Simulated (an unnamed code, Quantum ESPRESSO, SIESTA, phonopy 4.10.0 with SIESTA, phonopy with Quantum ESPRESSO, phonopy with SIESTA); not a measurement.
# SiW (Pm-3m): bases and programs for finite displacements, part 2 of 2

How far do programs and bases agree on the phonons of SiW (Pm-3m)?

Quantum ESPRESSO 7.5; DFT LDA, scalar-relativistic, plane waves, JTH PAW pseudopotentials (first level; the others are named where they enter).

So far, highest frequency (cm⁻¹): step 5 (from forces to phonons, Quantum ESPRESSO LDA (own cell)) 312.

The structure was built from a prototype and need not be the compound's stable phase.

## (8) Force constants by phonopy, SIESTA LDA TZP (own cell)

Level of this step: DFT LDA, numerical atomic orbitals (TZP), PseudoDojo norm-conserving pseudopotentials converted to PSML (phonopy 4.10.0 with SIESTA).

Input file phonons.py:

```python
import numpy as np
import phonopy

ph = phonopy.load('phonopy_disp.yaml', produce_fc=False, is_nac=False)
f = np.load('forces.npy')
ph.forces = f - f.mean(axis=1, keepdims=True)
ph.produce_force_constants()
ph.symmetrize_force_constants()
ph.run_mesh([2, 2, 2], is_gamma_center=True)
for q, w, x in zip(ph.mesh.qpoints, ph.mesh.weights, ph.mesh.frequencies):
    print('q', np.round(q, 4), 'weight', w, 'THz', np.round(x, 3))
ph.run_mesh([15, 15, 15], is_gamma_center=True)
ph.run_thermal_properties(temperatures=[100, 300], cutoff_frequency=0.05)
for t, F, S, C in zip(*ph.thermal_properties.thermal_properties):
    print(f'T {t:.0f} K  F {F:.3f} kJ/mol  S {S:.3f} J/K/mol  Cv {C:.3f} J/K/mol')
```

Launch:

```bash
python phonons.py
```

The program printed:

```text
q [0. 0. 0.] weight 1 THz [-0.    -0.     0.     8.532  8.532  8.532]
q [-0.5  0.   0. ] weight 3 THz [2.134 2.134 3.908 8.214 8.214 8.734]
q [-0.5 -0.5  0. ] weight 3 THz [-0.512 -0.512  4.016  6.2    7.92   7.92 ]
q [-0.5 -0.5 -0.5] weight 1 THz [-0.903 -0.903 -0.903  9.54   9.54   9.54 ]
T 100 K  F 4.819 kJ/mol  S 29.911 J/K/mol  Cv 30.361 J/K/mol
T 300 K  F -6.026 kJ/mol  S 73.502 J/K/mol  Cv 46.120 J/K/mol
```

Numbers from this step:

```yaml
share_of_modes_beyond_3i_cm_minus1_on_the_dense_interpolated_mesh: 0.0032
lowest_frequency_on_the_path: -30.11 cm⁻¹
highest_optical_zone_centre_mode_no_lo_to_term: 284.6 cm⁻¹
lowest_optical_zone_centre_mode: 284.6 cm⁻¹
lowest_mode_on_the_q_mesh_acoustic_ones_at_the_zone_centre_apart: -30.11 cm⁻¹
```

No LO-TO term; unit eigenvectors of the mass-weighted matrix. Modes at Γ, with each element's share of the kinetic energy:

```
mode  frequency (cm⁻¹)  symmetry  Si %  W %
   1               0.0       T1u    13   87
   2               0.0       T1u    13   87
   3               0.0       T1u    13   87
   4             284.6       T1u    87   13
   5             284.6       T1u    87   13
   6             284.6       T1u    87   13
```

Frequencies (cm⁻¹) at each irreducible wavevector; negative means imaginary. Frequencies by wavevector:

```
 q (fractions)  star  mode 1  mode 2  mode 3  mode 4  mode 5  mode 6
         0 0 0     1       0       0       0   284.6   284.6   284.6
      -0.5 0 0     3   71.19   71.19   130.4     274     274   291.3
   -0.5 -0.5 0     3  -17.09  -17.09   133.9   206.8   264.2   264.2
-0.5 -0.5 -0.5     1  -30.11  -30.11  -30.11   318.2   318.2   318.2
```

Phonopy, no LO-TO term. The phonon branches at the labelled points (cm⁻¹):

```
    point  branch 1  branch 2  branch 3  branch 4  branch 5  branch 6
        Γ         0         0         0       285       285       285
  halfway        50        50        92       279       279       288
        X        71        71       130       274       274       291
  halfway        58        92       107       243       269       276
        M       -17       -17       134       207       264       264
  halfway        28        81       107       263       268       287
        Γ         0         0         0       285       285       285
  halfway        66        66        93       268       276       276
        R       -30       -30       -30       318       318       318
  halfway        59        68        94       262       274       283
        X        71        71       130       274       274       291
jump to R       -30       -30       -30       318       318       318
  halfway        34        34        92       268       289       289
        M       -17       -17       134       207       264       264
```

The phonon branches as a text plot (rows in cm⁻¹):

```
    311 |                                   *****         **
    296 |     ***                          *     **     **  **
    282 |******  ***       ****************       ******    * *
    267 |      ***************       *****         *******   * **
    253 |          *        *                        **
    238 |           *      *                                  *
    224 |            *   **
    209 |             ***                                      **
    195 |
    180 |
    166 |
    151 |
    137 |       *     ***                                *      *
    122 |     ** **  *   **                            **      *
    108 |    *     **      ***         *                      *
     93 |   *      *       ** *       * *          ****      *
     79 |        ** *     *    *     *   *        *  * **   *
     64 |  *  ****** *       *      *  *****     *  *** **
     50 |   **      **   *    * *     *   *       **       *
     35 | **          *        *   * *     ***  **          ***
     21 |**           * * ********  *                          *
      6 |*             * *       ***        **  *
     -8 |              **                       *          *    *
    -23 |                                     **          *
         Γ      X      M          Γ            R        X|R     M
```

Phonopy on the run's constants, 19x19x19 mesh, Gaussian sigma 2.7 cm-1. Table of phonon density of states by wavenumber; read off at these points; values in 1/cm⁻¹/cell:

```
wavenumber (cm⁻¹)       Si        W
            -30.0        0   2.3e-4
            -20.0   2.4e-5   9.5e-4
            -10.0   5.9e-5   5.5e-4
              0.0   3.5e-5   1.7e-4
             10.0   2.4e-4  0.00203
             20.0   7.5e-4  0.00609
             30.0  0.00212   0.0172
             40.0  0.00312   0.0284
             50.0  0.00348   0.0363
             56.1  0.00326   0.0372
             60.0  0.00249   0.0326
             70.0  0.00151   0.0284
             80.0  0.00125   0.0243
             90.0  0.00112   0.0324
            100.0   8.2e-4   0.0357
            110.0   4.4e-4   0.0242
            120.0   1.5e-4   0.0110
            130.0   6.5e-6  0.00384
            140.0        0   3.0e-5
            150.0        0        0
            160.0        0        0
            170.0        0        0
            180.0        0        0
            190.0        0        0
            200.0   2.5e-6        0
            210.0  0.00117        0
            220.0  0.00302   5.7e-6
            230.0  0.00506   2.8e-5
            240.0  0.00883   7.1e-5
            250.0   0.0117   1.8e-4
            260.0   0.0294   9.4e-4
            270.0    0.103  0.00616
            280.0   0.0791  0.00734
            290.0   0.0398  0.00304
            300.0  0.00737   1.7e-4
            310.0  0.00368   3.5e-5
            320.0   3.4e-4        0
            330.0        0        0
```

The thermal lines of the log leave the imaginary modes out and are not taken as results.

The highest mode goes from 312 cm⁻¹ in the first level to 318 cm⁻¹, in a cell 0.3 % smaller, which alone would push it that way.

## (9) Side by side: Quantum ESPRESSO LDA JTH PAW 40 (own cell) and SIESTA LDA TZP (own cell)

Modes are matched by rank at each shared wavevector, so modes of unlike symmetry can be paired where their order differs.

Worked out from the results:

- root-mean-square difference: 3.9 cm⁻¹
- largest difference: 7.21 cm⁻¹
- root-mean-square difference on the path: 4 cm⁻¹
- largest difference on the path: 25.7 cm⁻¹

The 12 of 21 modes that differ most. Frequencies side by side:

```
q (reciprocal lattice)  mode  Quantum ESPRESSO LDA JTH PAW 40 (own cell) (cm⁻¹)  SIESTA LDA TZP (own cell) (cm⁻¹)
              -0.5 0 0     6                                              288.3                             291.3
           -0.5 -0.5 0     1                                             -20.55                            -17.09
           -0.5 -0.5 0     2                                             -20.55                            -17.09
           -0.5 -0.5 0     4                                                214                             206.8
           -0.5 -0.5 0     5                                              260.5                             264.2
           -0.5 -0.5 0     6                                              260.5                             264.2
        -0.5 -0.5 -0.5     1                                             -36.02                            -30.11
        -0.5 -0.5 -0.5     2                                             -36.02                            -30.11
        -0.5 -0.5 -0.5     3                                             -36.02                            -30.11
        -0.5 -0.5 -0.5     4                                              312.5                             318.2
        -0.5 -0.5 -0.5     5                                              312.5                             318.2
        -0.5 -0.5 -0.5     6                                              312.5                             318.2
```

Lines: Quantum ESPRESSO LDA JTH PAW 40 (own cell). The phonon branches at the labelled points (cm⁻¹):

```
  point  branch 1  branch 2  branch 3  branch 4  branch 5  branch 6
      Γ         0         0         0       284       284       284
halfway        50        50        92       280       280       287
      X        71        71       131       275       275       288
halfway        58        92       108       246       268       273
      M       -21       -21       135       214       260       260
halfway        30        82       107       264       266       285
      Γ         0         0         0       284       284       284
halfway        66        66        93       267       274       274
      R       -36       -36       -36       312       312       312
halfway        59        68        93       262       272       279
      X        71        71       131       275       275       288
      R       -36       -36       -36       312       312       312
halfway        29        29        92       268       285       285
      M       -21       -21       135       214       260       260
```

The same for SIESTA LDA TZP (own cell):

```
point  branch 1  branch 2  branch 3  branch 4  branch 5  branch 6
    Γ         0         0         0       285       285       285
    X        71        71       130       274       274       291
    M       -17       -17       134       207       264       264
    Γ         0         0         0       285       285       285
    R       -30       -30       -30       318       318       318
    X        71        71       130       274       274       291
    R       -30       -30       -30       318       318       318
    M       -17       -17       134       207       264       264
```

The first set of phonon branches as a text plot (rows in cm⁻¹):

```
    311 |                                    ****         **
    296 |                                  **   ***        **
    281 |***********       *****************      ********  **
    267 |        *************       *****         ******    ****
    252 |          *        *                        *
    237 |           **    **                                  *
    222 |             * **                                     **
    208 |              *
    193 |
    178 |
    163 |
    148 |
    134 |      ***    ****                              **     **
    119 |     *   * **    *                            *      *
    104 |    *     *       ***        **              *
     89 |   *     *        ** *      *  *          ****      *
     75 |      **** *     *    *         *        * * ****  *
     60 |  * **    * *       **     *  ** **     * ***
     45 |   *       **   *     **     *           *        *
     30 | **          *    **** ** ***     **   **          ***
     16 |**           * * *    *** *             *
      1 |                *       **                            *
    -14 |              **                   *   *          *    *
    -29 |                                    ****         *
         Γ      X      M          Γ            R         R      M
```

Differences on the mesh leave out the acoustic modes at Γ and count each listed wavevector once.

The largest difference on the solved modes is 7.2 cm⁻¹, 2.3 % of the first level's highest frequency, between 214 and 207 cm⁻¹ as paired by rank; along the path, away from Γ and branch by branch, the interpolated bands part by up to 26 cm⁻¹.

## (10) The ladder

Results are set side by side.

No LO-TO term in any row. Ladder, by row:

```
                                     level  volume (Å³/atom)  highest (cm⁻¹)  mean of the real modes (cm⁻¹)  deepest imaginary point, path included (cm⁻¹; 0: none)  zero-point energy (eV/cell)  supercell
Quantum ESPRESSO LDA JTH PAW 40 (own cell)              13.7           312.5                          172.1                                                     -36                            –      2x2x2
                 SIESTA LDA TZP (own cell)             13.66           318.2                          172.4                                                   -30.1                            –      2x2x2
```

The highest mode spans 312.5 to 318.2 cm⁻¹ over the rows.

## (11) What came out

```yaml
space_group_after_relaxation: Pm-3m
highest_optical_zone_centre_mode_no_lo_to_term_first_level: 284.2 cm⁻¹
lowest_mode_on_the_q_mesh_acoustic_ones_at_the_zone_centre_apart_first_level: -36.0 cm⁻¹
highest_frequency_quantum_espresso_lda_jth_paw_40_own_cell: 312.5 cm⁻¹
highest_frequency_siesta_lda_tzp_own_cell: 318.2 cm⁻¹
```

**Reading.** Each in its own relaxed cell, SIESTA LDA TZP misses Quantum ESPRESSO LDA JTH PAW 40 by 1.2 % of its highest frequency (root mean square). With Quantum ESPRESSO LDA, SiW is unstable, with a mode at 36i cm⁻¹, and its spectrum reaches 312 cm⁻¹. Imaginary modes count as negative numbers here; near zero a small change of the force constants moves a frequency far, so these shares overstate differences in soft modes and another measure could rank the levels otherwise. Where modes are paired by rank, a crossing of modes can hide larger changes than these shares show. These are harmonic frequencies at zero temperature: anharmonic shifts and linewidths and thermal expansion are left out. Spin-orbit coupling is left out, which can matter for the heavy elements here. In a metal the frequencies hang on the k mesh and the smearing, most of all near Kohn anomalies. The unnamed code's run uses PAW files made for PBE under another functional. The q mesh stands for a supercell only 6.0 Å across, so branches between the solved wavevectors are rough. The structure is a hypothetical one, built on a prototype. The electrons are smeared by 0.1 eV in the forces, which acts like an electron temperature; in a metal or semimetal, modes can move by several per cent with it and with the k mesh.

Measured cost of this study's runs, whether or not they are used above (LDA, SiW), all on 4 threads of Arm Neoverse V1, shared host:

| program | run | atoms | k-mesh | cutoff | basis | supercell | wall time |
| --- | --- | --- | --- | --- | --- | --- | --- |
| unnamed code | SCF | 2 | 6×6×6 | 420 eV | – | – | 0.4 s |

[Host names and launcher messages were left out of these logs when they were recorded.]

[Logs are printed without paths, hosts, clocks, repeated set-up lines and the standing remarks that a program may print on its own settings, such as how far it seeks lower states.]

[Hosts, paths, dates, database ids (printed as entryN), source tags and the programs' standing remarks are cut or masked in the printed files.]
